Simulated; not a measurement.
# Photoemission of amorphous ZnInGaO4, part 4 of 8

How wide do site differences make the core lines of amorphous ZnInGaO4? Spin–orbit coupling is left out of the bands throughout.

DFT, PBEsol, plane-wave PAW, scalar-relativistic; PAW set soft_1.

So far. Step 4 (Dynamics at 1650 K): Beyond half the shortest lattice vector, 4.1 Å, g(r) counts periodic images.

### 5. Dynamics at 300 K

A short run with the thermostat set to 300 K, starting from rest and too brief to equilibrate, lets it settle further; the cutoff and mesh are cut down, since only a plausible structure is wanted.

Input file input.yaml:

```yaml
crystal:
  lattice:
    - [8.1395259791, 0.0, 0.0]
    - [0.0, 8.1395259791, 0.0]
    - [0.0, 0.0, 8.1395259791]
  atoms:
    - { symbol: In, position: [0.8224295272, 0.1678717632, 0.715457434] }
    - { symbol: In, position: [0.0822629265, 0.6478438145, 0.1846440064] }
    - { symbol: In, position: [0.6956506375, 0.9981501606, 0.2181394514] }
    - { symbol: In, position: [0.3303140382, 0.8423674019, 0.7657563614] }
    - { symbol: In, position: [0.3213366651, 1.0045353481, 0.1531357601] }
    - { symbol: In, position: [0.6568901139, 0.3874798594, 0.2784533228] }
    - { symbol: Ga, position: [0.5372541712, 0.5169887162, 0.6463749151] }
    - { symbol: Ga, position: [0.2041287641, 0.33230613, 0.4021415522] }
    - { symbol: Ga, position: [0.3678528433, 0.7084658039, 0.3749813299] }
    - { symbol: Ga, position: [0.7144432258, 0.8411266423, 0.591885209] }
    - { symbol: Ga, position: [0.1511459055, 0.5030173516, 0.743346356] }
    - { symbol: Ga, position: [0.7808057087, 0.6120719387, -0.0547312954] }
    - { symbol: Zn, position: [0.8732249106, 0.5452708123, 0.5049963244] }
    - { symbol: Zn, position: [0.0134055261, 0.9202264268, 0.9208827022] }
    - { symbol: Zn, position: [0.394833893, 0.2084130547, 0.8359068067] }
    - { symbol: Zn, position: [0.4941518863, 1.1355658635, 0.4872611611] }
    - { symbol: Zn, position: [1.0251754473, 0.2912081876, 0.0260375662] }
    - { symbol: Zn, position: [0.441805336, 0.5507558437, 0.0202713666] }
    - { symbol: O, position: [0.3084557818, 0.6110153513, 0.6180844574] }
    - { symbol: O, position: [0.6041704934, 0.5973313585, 0.4525504997] }
    - { symbol: O, position: [-0.0872730332, 1.1441130455, 0.9379026721] }
    - { symbol: O, position: [0.3107859451, 0.2653903001, 0.5765206177] }
    - { symbol: O, position: [1.1885413794, 0.8371494188, 0.3092408524] }
    - { symbol: O, position: [0.9237175899, 0.7537230747, 0.5605434551] }
    - { symbol: O, position: [0.2285592836, 0.0374032241, 0.9407734625] }
    - { symbol: O, position: [0.6480240745, 0.4563341174, 0.0271436701] }
    - { symbol: O, position: [0.6258220879, 0.3296662801, 0.6737047854] }
    - { symbol: O, position: [0.7475163596, 0.0550592848, 0.4953101398] }
    - { symbol: O, position: [-0.0105068031, 0.5197844097, 0.9186401517] }
    - { symbol: O, position: [0.880704966, 0.7958101407, 0.0604445855] }
    - { symbol: O, position: [0.4820074045, 1.2186275052, 0.2667835561] }
    - { symbol: O, position: [0.0188780247, 0.7876677507, 0.7232650981] }
    - { symbol: O, position: [0.3018196958, 0.5173628142, 0.2885220215] }
    - { symbol: O, position: [0.4485978972, 0.8757738878, 0.5427522691] }
    - { symbol: O, position: [1.1647834296, 0.2008206815, 0.2237064112] }
    - { symbol: O, position: [0.2792554647, 0.395076698, 0.8975402507] }
    - { symbol: O, position: [0.9327102207, 0.4365700959, 1.28926161] }
    - { symbol: O, position: [0.29095852, 0.7159046195, 0.9879286881] }
    - { symbol: O, position: [0.9704241583, 0.3805137104, 0.6159484237] }
    - { symbol: O, position: [0.6372520952, 0.6895416964, -0.2453480839] }
    - { symbol: O, position: [0.5458502405, 0.7971706966, 0.2165821539] }
    - { symbol: O, position: [0.5260916874, 1.0189538317, -0.1061396079] }
kpoints:
  mp_grid: { grid: [1, 1, 1] }
scf:
  occupations: { method: fermi_dirac, width: 0.1 }
  n_extra_bands: 27
hamiltonian:
  xc: pbesol
  pseudopotentials: { kind: paw, paw: { folder: soft_1 }, xc_functional: pbe }
output:
  forces: true
basis:
  ecutwfc: 320
md:
  timestep: 1.5
  n_steps: 264
  ensemble: nvt_langevin
  temperature: 300
  seed: 2
```

On the command line:

```
dft run input.yaml --threads 8 --pin off --max-ram 23552MiB --backend cpu --events-out ev --progress --plain --runs-dir out
```

Numbers of over 12 decimals in the logs are rounded to 6 here.

Log:

```text
[...]
Crystal: 42 atoms, lattice volume = 539.259 Å³
Basis set: ecut = 320 eV, 6979 PW (Γ), exchange–correlation on 96×96×96 points (8 copies of the dense FFT grid, shifted against one another)
Bands: 213, of which v1, the nominal top of the filled ones, is band 186 counted from 1 (185 counted from 0)
Symmetry: 1 space group operations
k-points: 1
[...]
SCF iter   1: F=—  HF=-88754.439151 eV  |F-HF|=—  |Δ(HF+E_count)|=         —  Δρ=1.05e-1  dr2=5.90e1  ethr=3.10e-3  ⟨swp⟩=6.0  Hψ=894  notcnv=0
[...]
SCF iter  15: F=-88742.690103 eV  HF=-88742.690103 eV  |F-HF|=7.93e-9  |Δ(HF+E_count)|=   1.65e-8  Δρ=2.42e-6  dr2=2.82e-8  ethr=1.13e-11  ⟨swp⟩=4.0  Hψ=657  notcnv=0
SCF 1 converged in 15 iterations: F = -88742.690103 eV  dr2 = 2.82e-8
[...]
md step     0: t =     0.00 fs  T =     0.0 K  F+E_penalty+E_count = -88742.69010289 eV  E_kin = 0.000000 eV  (15 SCF iters)
[...]
SCF iter   7: F=-88742.785434 eV  HF=-88742.785434 eV  |F-HF|=1.06e-9  |Δ(HF+E_count)|=   3.41e-8  Δρ=1.56e-6  dr2=1.99e-8  ethr=1.13e-11  ⟨swp⟩=3.0  Hψ=794  notcnv=0
SCF 2 converged in 7 iterations: F = -88742.785434 eV  dr2 = 1.99e-8
md step     1: t =     1.50 fs  T =    28.8 K  F+E_penalty+E_count = -88742.78543417 eV  E_kin = 0.156519 eV  (7 SCF iters)
[...]
SCF iter   9: F=-88743.060199 eV  HF=-88743.060199 eV  |F-HF|=3.09e-9  |Δ(HF+E_count)|=   1.28e-8  Δρ=1.30e-6  dr2=1.16e-8  ethr=1.13e-11  ⟨swp⟩=4.0  Hψ=686  notcnv=0
SCF 3 converged in 9 iterations: F = -88743.060199 eV  dr2 = 1.16e-8
md step     2: t =     3.00 fs  T =    95.2 K  F+E_penalty+E_count = -88743.06019868 eV  E_kin = 0.516621 eV  (9 SCF iters)
[... from here on, the SCF cycles and remarks between the steps are left out ...]
md step     3: t =     4.50 fs  T =   178.3 K  F+E_penalty+E_count = -88743.46762833 eV  E_kin = 0.967804 eV  (9 SCF iters)
md step     4: t =     6.00 fs  T =   272.0 K  F+E_penalty+E_count = -88743.94968234 eV  E_kin = 1.476909 eV  (9 SCF iters)
md step     5: t =     7.50 fs  T =   354.3 K  F+E_penalty+E_count = -88744.45346099 eV  E_kin = 1.923589 eV  (7 SCF iters)
md step     6: t =     9.00 fs  T =   424.9 K  F+E_penalty+E_count = -88744.93252786 eV  E_kin = 2.306642 eV  (7 SCF iters)
md step     7: t =    10.50 fs  T =   481.7 K  F+E_penalty+E_count = -88745.35775954 eV  E_kin = 2.615122 eV  (7 SCF iters)
md step     8: t =    12.00 fs  T =   551.7 K  F+E_penalty+E_count = -88745.72107903 eV  E_kin = 2.994992 eV  (7 SCF iters)
md step     9: t =    13.50 fs  T =   600.6 K  F+E_penalty+E_count = -88746.02293297 eV  E_kin = 3.260704 eV  (7 SCF iters)
md step    10: t =    15.00 fs  T =   634.3 K  F+E_penalty+E_count = -88746.26408150 eV  E_kin = 3.443820 eV  (10 SCF iters)
md step    11: t =    16.50 fs  T =   668.4 K  F+E_penalty+E_count = -88746.45371942 eV  E_kin = 3.628881 eV  (6 SCF iters)
md step    12: t =    18.00 fs  T =   696.5 K  F+E_penalty+E_count = -88746.60003444 eV  E_kin = 3.781058 eV  (7 SCF iters)
md step    13: t =    19.50 fs  T =   723.0 K  F+E_penalty+E_count = -88746.70958995 eV  E_kin = 3.925213 eV  (7 SCF iters)
md step    14: t =    21.00 fs  T =   690.7 K  F+E_penalty+E_count = -88746.78617349 eV  E_kin = 3.749717 eV  (7 SCF iters)
md step    15: t =    22.50 fs  T =   684.8 K  F+E_penalty+E_count = -88746.84475138 eV  E_kin = 3.717886 eV  (7 SCF iters)
md step    16: t =    24.00 fs  T =   697.4 K  F+E_penalty+E_count = -88746.89912202 eV  E_kin = 3.786003 eV  (7 SCF iters)
md step    17: t =    25.50 fs  T =   702.6 K  F+E_penalty+E_count = -88746.95285406 eV  E_kin = 3.814440 eV  (7 SCF iters)
md step    18: t =    27.00 fs  T =   694.3 K  F+E_penalty+E_count = -88747.01096522 eV  E_kin = 3.769520 eV  (7 SCF iters)
md step    19: t =    28.50 fs  T =   687.0 K  F+E_penalty+E_count = -88747.07417914 eV  E_kin = 3.729716 eV  (7 SCF iters)
md step    20: t =    30.00 fs  T =   701.0 K  F+E_penalty+E_count = -88747.13450930 eV  E_kin = 3.805776 eV  (10 SCF iters)
md step    21: t =    31.50 fs  T =   717.2 K  F+E_penalty+E_count = -88747.19040263 eV  E_kin = 3.893613 eV  (6 SCF iters)
md step    22: t =    33.00 fs  T =   711.9 K  F+E_penalty+E_count = -88747.24514724 eV  E_kin = 3.864816 eV  (6 SCF iters)
md step    23: t =    34.50 fs  T =   723.0 K  F+E_penalty+E_count = -88747.28903231 eV  E_kin = 3.925217 eV  (7 SCF iters)
md step    24: t =    36.00 fs  T =   731.8 K  F+E_penalty+E_count = -88747.31388937 eV  E_kin = 3.973027 eV  (7 SCF iters)
md step    25: t =    37.50 fs  T =   723.5 K  F+E_penalty+E_count = -88747.32029065 eV  E_kin = 3.927717 eV  (7 SCF iters)
md step    26: t =    39.00 fs  T =   696.2 K  F+E_penalty+E_count = -88747.30765306 eV  E_kin = 3.779844 eV  (7 SCF iters)
md step    27: t =    40.50 fs  T =   683.6 K  F+E_penalty+E_count = -88747.27890347 eV  E_kin = 3.711069 eV  (7 SCF iters)
md step    28: t =    42.00 fs  T =   658.6 K  F+E_penalty+E_count = -88747.24498861 eV  E_kin = 3.575426 eV  (6 SCF iters)
md step    29: t =    43.50 fs  T =   632.8 K  F+E_penalty+E_count = -88747.21851912 eV  E_kin = 3.435557 eV  (7 SCF iters)
md step    30: t =    45.00 fs  T =   632.2 K  F+E_penalty+E_count = -88747.19724653 eV  E_kin = 3.432248 eV  (10 SCF iters)
md step    31: t =    46.50 fs  T =   619.5 K  F+E_penalty+E_count = -88747.18394608 eV  E_kin = 3.363090 eV  (6 SCF iters)
md step    32: t =    48.00 fs  T =   586.2 K  F+E_penalty+E_count = -88747.18390284 eV  E_kin = 3.182443 eV  (7 SCF iters)
md step    33: t =    49.50 fs  T =   575.0 K  F+E_penalty+E_count = -88747.19653465 eV  E_kin = 3.121622 eV  (6 SCF iters)
md step    34: t =    51.00 fs  T =   566.4 K  F+E_penalty+E_count = -88747.21996455 eV  E_kin = 3.074764 eV  (7 SCF iters)
md step    35: t =    52.50 fs  T =   570.0 K  F+E_penalty+E_count = -88747.25037684 eV  E_kin = 3.094502 eV  (6 SCF iters)
md step    36: t =    54.00 fs  T =   582.3 K  F+E_penalty+E_count = -88747.28359876 eV  E_kin = 3.161318 eV  (7 SCF iters)
md step    37: t =    55.50 fs  T =   565.1 K  F+E_penalty+E_count = -88747.32180628 eV  E_kin = 3.067619 eV  (7 SCF iters)
md step    38: t =    57.00 fs  T =   568.8 K  F+E_penalty+E_count = -88747.36344876 eV  E_kin = 3.087796 eV  (7 SCF iters)
md step    39: t =    58.50 fs  T =   552.0 K  F+E_penalty+E_count = -88747.40618356 eV  E_kin = 2.996650 eV  (7 SCF iters)
[...]
md step    63: t =    94.50 fs  T =   543.7 K  F+E_penalty+E_count = -88748.08509842 eV  E_kin = 2.951526 eV  (6 SCF iters)
md step    64: t =    96.00 fs  T =   542.2 K  F+E_penalty+E_count = -88748.03245374 eV  E_kin = 2.943382 eV  (6 SCF iters)
md step    65: t =    97.50 fs  T =   530.7 K  F+E_penalty+E_count = -88747.99139169 eV  E_kin = 2.881252 eV  (7 SCF iters)
md step    66: t =    99.00 fs  T =   505.0 K  F+E_penalty+E_count = -88747.97728624 eV  E_kin = 2.741371 eV  (7 SCF iters)
md step    67: t =   100.50 fs  T =   501.4 K  F+E_penalty+E_count = -88747.98219561 eV  E_kin = 2.722291 eV  (7 SCF iters)
md step    68: t =   102.00 fs  T =   501.8 K  F+E_penalty+E_count = -88748.00441995 eV  E_kin = 2.724105 eV  (7 SCF iters)
md step    69: t =   103.50 fs  T =   483.2 K  F+E_penalty+E_count = -88748.04629665 eV  E_kin = 2.623367 eV  (7 SCF iters)
md step    70: t =   105.00 fs  T =   496.3 K  F+E_penalty+E_count = -88748.09098742 eV  E_kin = 2.694226 eV  (10 SCF iters)
md step    71: t =   106.50 fs  T =   492.9 K  F+E_penalty+E_count = -88748.12777023 eV  E_kin = 2.675721 eV  (6 SCF iters)
md step    72: t =   108.00 fs  T =   495.8 K  F+E_penalty+E_count = -88748.15873055 eV  E_kin = 2.691416 eV  (7 SCF iters)
md step    73: t =   109.50 fs  T =   485.0 K  F+E_penalty+E_count = -88748.18206225 eV  E_kin = 2.633181 eV  (6 SCF iters)
SCF iter   1: F=—  HF=-88748.199873 eV  |F-HF|=—  |Δ(HF+E_count)|=         —  Δρ=2.45e-4  dr2=1.13e-4  ethr=2.23e-7  ⟨swp⟩=3.0  Hψ=614  notcnv=0  defer=17
[...]
SCF iter   7: F=-88748.199856 eV  HF=-88748.199856 eV  |F-HF|=5.98e-9  |Δ(HF+E_count)|=   3.13e-9  Δρ=1.57e-6  dr2=1.30e-8  ethr=1.13e-11  ⟨swp⟩=4.0  Hψ=657  notcnv=0
SCF 75 converged in 7 iterations: F = -88748.199856 eV  dr2 = 1.30e-8
md step    74: t =   111.00 fs  T =   473.8 K  F+E_penalty+E_count = -88748.19985550 eV  E_kin = 2.572247 eV  (7 SCF iters)
SCF iter   1: F=—  HF=-88748.211506 eV  |F-HF|=—  |Δ(HF+E_count)|=         —  Δρ=2.01e-4  dr2=7.94e-5  ethr=3.03e-7  ⟨swp⟩=4.0  Hψ=648  notcnv=0  defer=17
[...]
SCF iter   6: F=-88748.211597 eV  HF=-88748.211597 eV  |F-HF|=1.44e-8  |Δ(HF+E_count)|=   8.73e-9  Δρ=2.40e-6  dr2=3.10e-8  ethr=1.13e-11  ⟨swp⟩=2.0  Hψ=775  no
```

Wall time 5.4 min (8 threads of Arm Neoverse V1, shared host); peak memory 0.67 GiB; 37 min of CPU time.

The trajectory, sampled:

```csv
time (fs),T (K),potential (meV/atom)
0.0,0,0.0
27.0,694,-102.9
52.5,570,-108.6
79.5,527,-121.8
105.0,496,-128.6
132.0,526,-151.3
159.0,488,-165.8
184.5,424,-167.0
211.5,370,-165.3
237.0,330,-165.9
264.0,456,-183.1
291.0,376,-187.4
316.5,362,-192.9
343.5,393,-202.4
369.0,436,-205.6
396.0,365,-204.6
```

Mean square displacement at the end: In 0.45 Å², Ga 0.21 Å², Zn 0.19 Å², O 0.27 Å².

From the last frames. Table of pair distribution g(r) by r; read off at these points:

```csv
r (Å),O–O,O–In,O–Ga,In–In,In–Ga
0.04,0,0,0,0,0
0.25,0,0,0,0,0
0.46,0,0,0,0,0
0.68,0,0,0,0,0
0.96,0,0,0,0,0
1.18,0,0,0,0,0
1.39,0,0,0,0,0
1.60,0,0,0,0,0
1.82,0,0,9.04,0,0
2.03,0,2.03,3.17,0,0
2.31,0,1.46,0,0,0
2.53,0.859,0,0.573,0,0
2.74,2.50,0,0.765,0,0
2.81,2.54,0,0.330,0,2.11
2.96,2.42,0.239,1.74,0,0
3.10,3.11,0.763,0,3.49,1.74
3.17,1.77,0.208,0.260,0,1.67
3.38,0.800,1.05,0.640,0,5.85
3.45,1.21,0.351,0.526,0,3.86
3.67,0.914,0.972,0.389,2.49,2.49
3.88,0.903,0.729,1.01,0,3.05
4.10,0.936,1.12,1.09,0.748,0
4.31,0.831,0.986,2.06,1.80,0
4.52,0.716,0.511,1.41,0,0
4.74,0.699,1.61,0.676,0,0
5.02,0.892,1.24,1.18,0,0.913
5.16,1.45,0.765,0.883,1.10,2.51
5.23,0.907,0.725,1.16,1.37,2.98
5.31,1.71,0.855,1.15,1.19,0.743
5.45,1.15,0.863,0.758,0,0.282
5.66,1.42,0.718,0.734,2.22,2.09
```

Beyond half the shortest lattice vector, 4.1 Å, g(r) counts periodic images.

Numbers from this step:

| Item | Value |
| --- | --- |
| free energy | -88751.2835 eV |
| Fermi energy | 8.731 eV |
| gap by band count | 2.263 eV |

(Continued in part 5 of 8.)

[Logs are printed without paths, hosts, clocks, repeated set-up lines and the standing remarks that a program may print on its own settings, such as how far it seeks lower states.]

[Hosts, paths, dates, database ids (printed as entryN), source tags and the programs' standing remarks are cut or masked in the printed files.]

[Maps of the electrostatic potential energy from the program leave out the sawtooth potential of an applied field or a dipole correction, so their vacuum need not be flat; work functions include it.]
